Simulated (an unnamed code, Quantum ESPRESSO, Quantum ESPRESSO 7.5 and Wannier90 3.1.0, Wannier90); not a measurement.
# zigzag Sb chain, bond 2.75 Å, width 0.8 Å: Wannier functions and conductance

How many channels does the wire offer, and does a small Wannier basis get them right? The wire: zigzag Sb chain, bond 2.75 Å, width 0.8 Å.

Calculated with Quantum ESPRESSO 7.5 and Wannier90 3.1.0; plane-wave DFT, LDA, GBRV ultrasoft pseudopotentials (cross-check by the unnamed code with PAW datasets).

## 1. The starting structure

The cell holds 2 atoms: 2 Sb. Cell: a = 9.000 Å, b = 8.000 Å, c = 5.262 Å, α = 90.0°, β = 90.0°, γ = 90.0°. Vacuum lies along a and b. The structure's axis is c.

As a file:

```cif
data_structure
_symmetry_space_group_name_H-M 'P 1'
_symmetry_Int_Tables_number 1
_cell_length_a 9.0000
_cell_length_b 8.0000
_cell_length_c 5.2621
_cell_angle_alpha 90.000
_cell_angle_beta 90.000
_cell_angle_gamma 90.000
_cell_volume 378.87
loop_
_atom_site_label
_atom_site_type_symbol
_atom_site_fract_x
_atom_site_fract_y
_atom_site_fract_z
_atom_site_occupancy
Sb1 Sb 0.95556 0.00000 0.00000 1
Sb2 Sb 0.04444 0.00000 0.50000 1
```

## 2. Self-consistent run

The input, scf.in:

```
&control
  prefix = 'scf'
  outdir = './out'
  pseudo_dir = './pseudo'
  calculation = 'scf'
  tprnfor = .true.
/
&system
  ibrav = 0
  nat = 2
  ntyp = 1
  ecutwfc = 34
  ecutrho = 170
  occupations = 'smearing'
  smearing = 'mv'
  degauss = 0.005
/
&electrons
  conv_thr = 1e-07
  mixing_beta = 0.4
  electron_maxstep = 120
  mixing_mode = 'local-TF'
/
ATOMIC_SPECIES
  Sb  121.7600  sb_lda_v1.4.uspp.F.UPF
CELL_PARAMETERS angstrom
  9.00000000000000 0.00000000000000 0.00000000000000
  0.00000000000000 8.00000000000000 0.00000000000000
  0.00000000000000 0.00000000000000 5.26212884676915
ATOMIC_POSITIONS crystal
  Sb  -0.044444444400 0.000000000000 0.000000000000
  Sb  0.044444444400 0.000000000000 0.500000000000
K_POINTS automatic
  1 1 12 0 0 0
```

The run is started by

```sh
$ OMP_NUM_THREADS=1 mpirun -n 2 pw.x -nk 1 -in scf.in > scf.out
```

Log:

```text
Program PWSCF v.7.5 starts
[citation notice left out]

     Parallel version (MPI & OpenMP), running on       2 processor cores
     Number of MPI processes:                 2
     Threads/MPI process:                     1

     MPI processes distributed on     1 nodes
[...]
Current dimensions of program PWSCF are:
     Max number of different atomic species (ntypx) = 10
     Max number of k-points (npk) =  40000
     Max angular momentum in pseudopotentials (lmaxx) =  4
     Message from routine setup:
     using ibrav=0 with symmetry is DISCOURAGED, use correct ibrav instead

     R & G space division:  proc/nbgrp/npool/nimage =       2
     Subspace diagonalization in iterative solution of the eigenvalue problem:
     a serial algorithm will be used

     Parallelization info
     --------------------
     sticks:   dense  smooth     PW     G-vecs:    dense   smooth      PW
     Min        1744    1393    386                47884    34245    5039
     Max        1745    1394    387                47885    34246    5040
     Sum        3489    2787    773                95769    68491   10079

     Using Slab Decomposition

     bravais-lattice index     =            0
     lattice parameter (alat)  =      17.0075  a.u.
     unit-cell volume          =    2556.7636 (a.u.)^3
     number of atoms/cell      =            2
     number of atomic types    =            1
     number of electrons       =        30.00
     number of Kohn-Sham states=           19
     kinetic-energy cutoff     =      34.0000  Ry
     charge density cutoff     =     170.0000  Ry
     scf convergence threshold =      1.0E-07
     mixing beta               =       0.4000
     number of iterations used =            8  local-TF  mixing
     Exchange-correlation=  SLA  PZ   NOGX NOGC
                           (   1   1   0   0   0   0   0)

     celldm(1)=  17.007535  celldm(2)=   0.000000  celldm(3)=   0.000000
     celldm(4)=   0.000000  celldm(5)=   0.000000  celldm(6)=   0.000000

     crystal axes: (cart. coord. in units of alat)
               a(1) = (   1.000000   0.000000   0.000000 )
               a(2) = (   0.000000   0.888889   0.000000 )
               a(3) = (   0.000000   0.000000   0.584681 )

     reciprocal axes: (cart. coord. in units 2 pi/alat)
               b(1) = (  1.000000  0.000000  0.000000 )
               b(2) = (  0.000000  1.125000  0.000000 )
               b(3) = (  0.000000  0.000000  1.710334 )

     PseudoPot. # 1 for Sb read from file:
     ./pseudo/sb_lda_v1.4.uspp.F.UPF
     Pseudo is Ultrasoft + core correction, Zval = 15.0
     Generated by new atomic code, or converted to UPF format
     Using radial grid of  891 points,  6 beta functions with:
                l(1) =   0
                l(2) =   0
                l(3) =   1
                l(4) =   1
                l(5) =   2
                l(6) =   2
     Q(r) pseudized with  8 coefficients,  rinner =    1.350   1.350   1.350
                                                       1.350   1.350

     atomic species   valence    mass     pseudopotential
     Sb               15.00   121.76000     Sb( 1.00)

      8 Sym. Ops., with inversion, found ( 4 have fractional translation)

   Cartesian axes

     site n.     atom                  positions (alat units)
         1        Sb     tau(   1) = (  -0.0444444   0.0000000   0.0000000  )
         2        Sb     tau(   2) = (   0.0444444   0.0000000   0.2923405  )

     number of k points=     7  Marzari-Vanderbilt smearing, width (Ry)=  0.0050
                       cart. coord. in units 2pi/alat
        k(    1) = (   0.0000000   0.0000000   0.0000000), wk =   0.1666667
        k(    2) = (   0.0000000   0.0000000   0.1425279), wk =   0.3333333
        k(    3) = (   0.0000000   0.0000000   0.2850557), wk =   0.3333333
        k(    4) = (   0.0000000   0.0000000   0.4275836), wk =   0.3333333
        k(    5) = (   0.0000000   0.0000000   0.5701115), wk =   0.3333333
        k(    6) = (   0.0000000   0.0000000   0.7126393), wk =   0.3333333
        k(    7) = (   0.0000000   0.0000000  -0.8551672), wk =   0.1666667

     Dense  grid:    95769 G-vectors     FFT dimensions: (  72,  64,  48)

     Smooth grid:    68491 G-vectors     FFT dimensions: (  64,  60,  40)

     Estimated max dynamical RAM per process >     179.93 MB

     Estimated total dynamical RAM >     359.85 MB

     Initial potential from superposition of free atoms

     starting charge      28.0000, renormalised to      30.0000

     negative rho (up, down):  4.853E-04 0.000E+00
     Starting wfcs are   18 randomized atomic wfcs +    1 random wfcs

     total cpu time spent up to now is        0.5 secs

     per-process dynamical memory:    40.0 Mb

     Self-consistent Calculation

     iteration #  1     ecut=    34.00 Ry     beta= 0.40
     Davidson diagonalization with overlap
     ethr =  1.00E-02,  avg # of iterations =  7.3

     negative rho (up, down):  6.333E-02 0.000E+00

     total cpu time spent up to now is        1.8 secs

     total energy              =    -369.47100693 Ry
     estimated scf accuracy    <       2.40062120 Ry

     iteration #  2     ecut=    34.00 Ry     beta= 0.40
[...]
negative rho (up, down):  2.543E-01 0.000E+00

[...]
total energy              =    -368.70893683 Ry
     estimated scf accuracy    <       1.33045370 Ry

     iteration #  3     ecut=    34.00 Ry     beta= 0.40
[...]
negative rho (up, down):  2.297E-01 0.000E+00

[...]
total energy              =    -368.93720878 Ry
     estimated scf accuracy    <       0.08649749 Ry

     iteration #  4     ecut=    34.00 Ry     beta= 0.40
[...]
negative rho (up, down):  1.801E-01 0.000E+00

[...]
total energy              =    -368.92683797 Ry
     estimated scf accuracy    <       0.02587244 Ry

     iteration #  5     ecut=    34.00 Ry     beta= 0.40
[...]
negative rho (up, down):  8.273E-02 0.000E+00

[...]
total energy              =    -368.92105007 Ry
     estimated scf accuracy    <       0.00773735 Ry

     iteration #  6     ecut=    34.00 Ry     beta= 0.40
[...]
negative rho (up, down):  2.350E-02 0.000E+00

[...]
total energy              =    -368.91725512 Ry
     estimated scf accuracy    <       0.00300321 Ry

     iteration #  7     ecut=    34.00 Ry     beta= 0.40
[...]
negative rho (up, down):  9.188E-04 0.000E+00

[...]
total energy              =    -368.91698877 Ry
     estimated scf accuracy    <       0.00021017 Ry

     iteration #  8     ecut=    34.00 Ry     beta= 0.40
[...]
negative rho (up, down):  8.316E-04 0.000E+00

[...]
total energy              =    -368.91704551 Ry
     estimated scf accuracy    <       0.00002560 Ry

     iteration #  9     ecut=    34.00 Ry     beta= 0.40
[...]
negative rho (up, down):  1.063E-04 0.000E+00

[...]
total energy              =    -368.91705140 Ry
     estimated scf accuracy    <       0.00000766 Ry

     iteration # 10     ecut=    34.00 Ry     beta= 0.40
[...]
negative rho (up, down):  8.435E-05 0.000E+00

[...]
total energy              =    -368.91705301 Ry
     estimated scf accuracy    <       0.00000084 Ry

     iteration # 11     ecut=    34.00 Ry     beta= 0.40
[...]
negative rho (up, down):  9.882E-05 0.000E+00

[...]
total energy              =    -368.91705573 Ry
     estimated scf accuracy    <       0.00000027 Ry

     iteration # 12     ecut=    34.00 Ry     beta= 0.40
[...]
negative rho (up, down):  9.243E-05 0.000E+00

[...]
total energy              =    -368.91705573 Ry
     estimated scf accuracy    <       0.00000010 Ry

     iteration # 13     ecut=    34.00 Ry     beta= 0.40
[...]
negative rho (up, down):  9.630E-05 0.000E+00

[...]
End of self-consistent calculation

          k = 0.0000 0.0000 0.0000 (  8529 PWs)   bands (ev):

   -31.5654 -31.4151 -31.3535 -31.3498 -31.3138 -31.3108 -31.3091 -31.3081
   -31.2629 -31.2066 -13.1591  -8.6814  -6.3982  -4.3844  -3.8857  -1.5148
    -0.8522   1.0238   2.2429

          k = 0.0000 0.0000 0.1425 (  8531 PWs)   bands (ev):

   -31.5654 -31.4126 -31.3641 -31.3451 -31.3109 -31.3104 -31.3095 -31.3077
   -31.2650 -31.2047 -13.1213  -8.9455  -6.1468  -4.3462  -3.7555  -1.6309
    -0.9685   1.0089   2.0277

          k = 0.0000 0.0000 0.2851 (  8541 PWs)   bands (ev):

   -31.5636 -31.4064 -31.3891 -31.3351 -31.3131 -31.3092 -31.3077 -31.3016
   -31.2698 -31.2002 -13.0077  -9.5109  -5.6433  -4.2324  -3.3429  -1.9458
    -1.2793   1.0211   2.0331

          k = 0.0000 0.0000 0.4276 (  8554 PWs)   bands (ev):

   -31.5586 -31.4197 -31.3973 -31.3254 -31.3194 -31.3070 -31.3066 -31.2884
   -31.2758 -31.1983 -12.8181 -10.1413  -5.1477  -4.0444  -2.6294  -2.3830
    -1.7049   1.1229   2.1426

          k = 0.0000 0.0000 0.5701 (  8552 PWs)   bands (ev):

   -31.5483 -31.4521 -31.3845 -31.3285 -31.3191 -31.3073 -31.3038 -31.2832
   -31.2679 -31.2012 -12.5525 -10.7500  -4.7046  -3.7852  -2.8703  -2.1742
    -1.6682   1.3192   2.2512

          k = 0.0000 0.0000 0.7126 (  8568 PWs)   bands (ev):

   -31.5323 -31.4832 -31.3700 -31.3404 -31.3149 -31.3094 -31.3000 -31.2896
   -31.2458 -31.2106 -12.2108 -11.3053  -4.2763  -3.4595  -3.3611  -2.6401
    -0.5490   1.5109   1.9110

[...]
the Fermi energy is    -2.6517 ev

!    total energy              =    -368.91705577 Ry
     estimated scf accuracy    <          9.6E-09 Ry
     smearing contrib. (-TS)   =      -0.00050249 Ry
     internal energy E=F+TS    =    -368.91655328 Ry

     The total energy is F=E-TS. E is the sum of the following terms:
     one-electron contribution =    -465.93252777 Ry
     hartree contribution      =     236.11554766 Ry
     xc contribution           =     -86.47906632 Ry
     ewald contribution        =     -52.62050685 Ry

     convergence has been achieved in  13 iterations

     negative rho (up, down):  9.630E-05 0.000E+00

     Forces acting on atoms (cartesian axes, Ry/au):

     atom    1 type  1   force =    -0.00352358    0.00000000    0.00000000
     atom    2 type  1   force =     0.00352358    0.00000000    0.00000000

     Total force =     0.004983     Total SCF correction =     0.000244

[...]
=------------------------------------------------------------------------------=
   JOB DONE.
=------------------------------------------------------------------------------=
```

The job ended after 15 s (2 MPI ranks of Arm Neoverse V2, shared host; peak memory 0.43 GiB; 29 s of CPU time).

Numbers from this step:

```
free energy  : -5019.3722 eV
Fermi energy : -2.652 eV
```

The program's own clock; routines nest. Time by routine:

```
     routine  wall time (s)  calls
       PWSCF          14.03      1
   electrons          13.29      1
     c_bands           6.77     13
     cegterg            6.5     91
       h_psi           5.09    430
        fftw           4.92  10651
    vloc_psi           4.51    430
    sum_band           2.88     13
     mix_rho           1.87     13
        newd           1.81     14
        ffts              1   1497
    init_run           0.44      1
      calbec           0.42    549
h_psi:calbec           0.28    430
```

The run needed 13 iterations to bring the estimated error under 1e-07 Ry; the largest force on any atom, held or free, is 0.09 eV/Å.

## 3. Full uniform mesh without symmetry

Wannier90 needs the states on a whole uniform mesh, listed point by point, without symmetry.

nscf.in is the input of step 2 with these lines changed:

```diff
@@ -1,7 +1,6 @@
 &control
-  prefix = 'scf'
+  prefix = 'nscf'
   outdir = './out'
   pseudo_dir = './pseudo'
-  calculation = 'scf'
-  tprnfor = .true.
+  calculation = 'nscf'
 /
@@ -16,5 +15,8 @@
   degauss = 0.005
+  nosym = .true.
+  noinv = .true.
+  nbnd = 29
 /
 &electrons
-  conv_thr = 1e-07
+  conv_thr = 1e-09
   mixing_beta = 0.4
@@ -22,2 +24,3 @@
   mixing_mode = 'local-TF'
+  diago_full_acc = .true.
 /
@@ -32,3 +35,9 @@
   Sb  0.044444444400 0.000000000000 0.500000000000
-K_POINTS automatic
-  1 1 12 0 0 0
+K_POINTS crystal
+6
+  0.0000000000 0.0000000000 0.0000000000 0.1666666667
+  0.0000000000 0.0000000000 0.1666666667 0.1666666667
+  0.0000000000 0.0000000000 0.3333333333 0.1666666667
+  0.0000000000 0.0000000000 0.5000000000 0.1666666667
+  0.0000000000 0.0000000000 0.6666666667 0.1666666667
+  0.0000000000 0.0000000000 0.8333333333 0.1666666667
```

The run is started by

```sh
$ cp -r out/scf.save out/nscf.save
$ cp out/scf.xml out/nscf.xml
$ OMP_NUM_THREADS=1 mpirun -n 2 pw.x -nk 1 -in nscf.in > nscf.out
```

Log:

```text
[banner, memory and clock lines left out]
Program PWSCF v.7.5 starts
[citation notice left out]

[...]
bravais-lattice index     =            0
     lattice parameter (alat)  =      17.0075  a.u.
     unit-cell volume          =    2556.7636 (a.u.)^3
     number of atoms/cell      =            2
     number of atomic types    =            1
     number of electrons       =        30.00
     number of Kohn-Sham states=           29
     kinetic-energy cutoff     =      34.0000  Ry
     charge density cutoff     =     170.0000  Ry
     Exchange-correlation=  SLA  PZ   NOGX NOGC
                           (   1   1   0   0   0   0   0)

[...]
PseudoPot. # 1 for Sb read from file:
     ./pseudo/sb_lda_v1.4.uspp.F.UPF
     Pseudo is Ultrasoft + core correction, Zval = 15.0
     Generated by new atomic code, or converted to UPF format
     Using radial grid of  891 points,  6 beta functions with:
                l(1) =   0
                l(2) =   0
                l(3) =   1
                l(4) =   1
                l(5) =   2
                l(6) =   2
     Q(r) pseudized with  8 coefficients,  rinner =    1.350   1.350   1.350
                                                       1.350   1.350

     atomic species   valence    mass     pseudopotential
     Sb               15.00   121.76000     Sb( 1.00)

     No symmetry found

[...]
number of k points=     6  Marzari-Vanderbilt smearing, width (Ry)=  0.0050
[...]
Dense  grid:    95769 G-vectors     FFT dimensions: (  72,  64,  45)

     Smooth grid:    68491 G-vectors     FFT dimensions: (  64,  60,  40)

     The potential is recalculated from file :
     ./out/nscf.save/charge-density

     negative rho (up, down):  9.605E-05 0.000E+00
     Starting wfcs are   18 randomized atomic wfcs +   11 random wfcs

     Band Structure Calculation
     Davidson diagonalization with overlap

     ethr =  3.33E-12,  avg # of iterations = 65.8

     End of band structure calculation

          k = 0.0000 0.0000 0.0000 (  8529 PWs)   bands (ev):

   -31.5660 -31.4157 -31.3539 -31.3502 -31.3144 -31.3114 -31.3097 -31.3087
   -31.2636 -31.2072 -13.1594  -8.6818  -6.3984  -4.3848  -3.8858  -1.5150
    -0.8527   1.0241   2.1610   2.2428   3.1566   3.2882   3.7564   3.8418
     4.0563   5.3203   5.8027   5.8825   5.9924

          k = 0.0000 0.0000 0.2851 (  8541 PWs)   bands (ev):

   -31.5641 -31.4070 -31.3896 -31.3356 -31.3137 -31.3098 -31.3083 -31.3021
   -31.2704 -31.2008 -13.0080  -9.5112  -5.6436  -4.2327  -3.3430  -1.9460
    -1.2797   1.0214   2.0327   3.0025   3.0097   3.4272   3.9059   4.2741
     4.3924   4.7750   5.3736   5.7431   5.8082

[...]
the Fermi energy is    -2.8611 ev
     (compare with:    -2.6517 eV, computed in scf)

[...]
```

The job ended after 9.1 s (2 MPI ranks; peak memory 0.18 GiB; 18 s of CPU time).

Read from the output:

| Property | Result |
| --- | --- |
| Fermi energy | -2.861 eV |

The program's own clock; routines nest. Time by routine:

```csv
routine,wall time (s),calls
PWSCF,8.6,1
electrons,8.26,1
c_bands,8.26,1
cegterg,7.99,23
h_psi,5.29,424
vloc_psi,4.7,424
fftw,4.31,9182
cdiaghg,0.29,401
h_psi:calbec,0.29,424
calbec,0.29,424
add_vuspsi,0.28,424
s_psi,0.27,424
init_run,0.25,1
newd,0.15,1
```

[end of part 1 of 5]

[Logs are printed without paths, hosts, clocks, repeated set-up lines and the standing remarks that a program may print on its own settings, such as how far it seeks lower states.]

[Hosts, paths, dates, database ids (printed as entryN), source tags and the programs' standing remarks are cut or masked in the printed files.]

[Maps of the electrostatic potential energy from the unnamed code leave out the sawtooth potential of an applied field or a dipole correction, so their vacuum need not be flat; planar profiles and work functions include it.]
